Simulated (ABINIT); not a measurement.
Entries from a set of simulations; values are calculated unless marked as measured.

```
! title: BeAgH3 (Pm-3m): zone-centre phonons
! method: DFT LDA, scalar-relativistic, plane waves, PseudoDojo norm-conserving pseudopotentials
! program: ABINIT 10.8.3
! settings of one run: cutoff 39 Ha, 8×8×8 k-mesh, nonlocal form Legendre, fermi-dirac occupations, smearing width 0.01 Ha, q point (0, 0, 0), tolvrs 1.00e-10
! notes: The structure was built from a prototype and need not be the compound’s stable phase. These are harmonic frequencies: anharmonic shifts and widths and the lattice’s thermal expansion are left out. In a metal the frequencies hang on the k mesh and the smearing, most of all near Kohn anomalies.
! space group after relaxation: Pm-3m
! volume per atom: 7.28 Å³
! highest optical zone-centre mode (no LO-TO term): 1053 cm⁻¹
! lowest optical zone-centre mode: -428.2 cm⁻¹
! imaginary optical modes at the zone centre (no q mesh in this session): yes
CELL_PARAMETERS angstrom
3.31379 0.00000 0.00000
0.00000 3.31379 0.00000
0.00000 0.00000 3.31379
ATOMIC_POSITIONS crystal
Ag 0.50000 0.50000 0.50000
Be 0.00000 0.00000 0.00000
H 0.00000 0.00000 0.50000
H 0.50000 0.00000 0.00000
H 0.00000 0.50000 0.00000
```

Measured cost of this study's runs, whether or not they are used above (ABINIT, LDA, BeAgH3, 5 atoms), on shared hosts:

| run | k-mesh | cutoff | hardware | runs | wall time |
| --- | --- | --- | --- | --- | --- |
| single point | 6×6×6 | 39 Ha | 4 MPI ranks of Arm Neoverse V2 | 1 | 5 s |
| relax cell and atoms | 6×6×6 | 39 Ha | 4 MPI ranks of Arm Neoverse V2 | 2 | 14 to 46 s each |
| relax cell and atoms | 6×6×6 | 48 Ha | 4 MPI ranks of Arm Neoverse V2 | 1 | 41 s |
| single point | 8×8×8 | 39 Ha | 4 MPI ranks of Arm Neoverse V2 | 1 | 14 s |
| zone-centre linear response | 8×8×8 | 39 Ha | 4 MPI ranks of Arm Neoverse V2 | 1 | 1.7 min |
| zone-centre analysis | 8×8×8 | 39 Ha | 1 thread of Arm Neoverse V2 | 2 | 0.51 s each |

Each time is that of one step. Some steps read the files of earlier runs, which need not all be listed here.

[Host names and launcher messages were left out of these logs when they were recorded.]

[Logs are printed without paths, hosts, clocks, repeated set-up lines and the standing remarks that a program may print on its own settings, such as how far it seeks lower states.]

[Hosts, paths, dates, database ids (printed as entryN), source tags and the programs' standing remarks are cut or masked in the printed files.]
